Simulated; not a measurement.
# Calculated records

```cif
data_cdcl2
_symmetry_space_group_name_H-M 'P 1'
_symmetry_Int_Tables_number 1
_cell_length_a 3.8508
_cell_length_b 3.8508
_cell_length_c 26.7827
_cell_angle_alpha 90.000
_cell_angle_beta 90.000
_cell_angle_gamma 120.000
_cell_volume 343.94
loop_
_atom_site_label
_atom_site_type_symbol
_atom_site_fract_x
_atom_site_fract_y
_atom_site_fract_z
_atom_site_occupancy
Cl1 Cl 0.66667 0.33333 0.33604 1
Cd2 Cd 0.00000 0.00000 0.39032 1
Cl3 Cl 0.33333 0.66667 0.44431 1
Cl4 Cl 0.66667 0.33333 0.55569 1
Cd5 Cd 0.00000 0.00000 0.60968 1
Cl6 Cl 0.33333 0.66667 0.66396 1
_calc_subject '1T-CdCl2 bilayer (AA) in a perpendicular field'
_calc_method 'plane-wave DFT, PBE-D3(BJ), built-in PAW (and 2 further levels or steps)'
_calc_program 'unnamed code'
_calc_settings_of_one_run 'cutoff 420 eV, 12×12×1 k-mesh, smearing width 0.02585 eV, 2 layers, stack 1T-CdCl2 bilayer (AA), PAW set soft 2'
_calc_cost '11 runs, 4.4 min in all on 4 threads of AMD EPYC 7R13 (Zen 3), shared host (the runs of this entry)'
_calc_notes 'The program’s warnings: xc potential rough in thin density. Semilocal functionals give gaps that are too small, and excitons are not included. The field series itself is without spin-orbit coupling.'
_calc_gap_without_field '3.76 eV'
_calc_ionisation_energy_upper_face '7.98 eV'
_calc_electron_affinity_upper_face '4.22 eV'
_calc_equivalent_conductor_thickness_atoms_held '7.94 Å'
```

[Logs are printed without paths, hosts, clocks, repeated set-up lines and the standing remarks that a program may print on its own settings, such as how far it seeks lower states.]

[Hosts, paths, dates, database ids (printed as entryN), source tags and the programs' standing remarks are cut or masked in the printed files.]

[Maps of the electrostatic potential energy from the program leave out the sawtooth potential of an applied field or a dipole correction, so their vacuum need not be flat; planar profiles and work functions include it.]
